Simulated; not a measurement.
## Finding the fault: glassy 67SiO2-33BaO (mol %) (131 atoms)

Program: an electronic-structure code. The cell: 33 Si, 16 Ba and 82 O.

Input file input.yaml:

```yaml
crystal:
  lattice:
    - [12.71338, 0.0, 0.0]
    - [0.0, 12.71338, 0.0]
    - [0.0, 0.0, 12.71338]
  atoms:
    - { symbol: Si, position: [0.67203, 0.29873, 0.71087] }
    - { symbol: Si, position: [0.19271, 0.08804, 0.99375] }
    - { symbol: Si, position: [0.4733, 0.22008, 0.56967] }
    - { symbol: Si, position: [0.85672, 0.83238, 0.35186] }
    - { symbol: Si, position: [0.48032, 0.10079, 0.97141] }
    - { symbol: Si, position: [0.78712, 0.45154, 0.46458] }
    - { symbol: Si, position: [0.45631, 0.85217, 0.48543] }
    - { symbol: Si, position: [0.0203, 0.9409, 0.10388] }
    - { symbol: Si, position: [0.66278, 0.52421, 0.81867] }
    - { symbol: Si, position: [0.01571, 0.37406, 0.76419] }
    - { symbol: Si, position: [0.22397, 0.50856, 0.79119] }
    - { symbol: Si, position: [0.65709, 0.08279, 0.81192] }
    - { symbol: Si, position: [0.47495, 0.00651, 0.67938] }
    - { symbol: Si, position: [0.85571, 0.22145, 0.16692] }
    - { symbol: Si, position: [0.96245, 0.55623, 0.59784] }
    - { symbol: Si, position: [0.72014, 0.75892, 0.80053] }
    - { symbol: Si, position: [0.09593, 0.93666, 0.67581] }
    - { symbol: Si, position: [0.08406, 0.53689, 0.23842] }
    [... 107 atom lines left out ...]
    - { symbol: O, position: [0.35403, 0.89076, 0.41953] }
    - { symbol: O, position: [0.67086, 0.45301, 0.50325] }
    - { symbol: O, position: [0.97064, 0.21601, 0.11862] }
    - { symbol: O, position: [0.407, 0.96538, 0.77652] }
    - { symbol: O, position: [0.12968, 0.16454, 0.91622] }
    - { symbol: O, position: [0.65848, 0.21075, 0.80345] }
kpoints:
  mp_grid: { grid: [1, 1, 1] }
hamiltonian:
  xc: pbe
scf:
  occupations: { method: fixed }
  max_iter: 60
output:
  forces: true
magnetization:
  spin_polarized: true
  initial_magnetization: 40
```

Launch:

```console
dft run input.yaml --threads 4 --pin off --max-ram 8192MiB --backend cpu --events-out ev --progress --plain --runs-dir out
```

The log of the run:

```text
Error: inconsistent input (scf.occupations.method, magnetization): a σ = 0 step fill (method: fixed, or a smearing width below the step floor) with no hard lock on the total moment puts the same N_el/2 bands in each spin channel, which gives a total moment of zero, but the starting moments sum to +40.0000 μB; [...]
```

It took 0.06 s on 4 threads of Arm Neoverse V1, shared host; peak memory 0.078 GiB.

Q: Name the fault and the fix.

An impossible spin: magnetization.initial_magnetization = 40 and magnetization.spin_polarized = true.

The fix is to take out magnetization.initial_magnetization and take out magnetization.spin_polarized.

The program refused it before any cycle.

[Logs are printed without paths, hosts, clocks, repeated set-up lines and the standing remarks that a program may print on its own settings, such as how far it seeks lower states.]

[Hosts, paths, dates, database ids (printed as entryN), source tags and the programs' standing remarks are cut or masked in the printed files.]
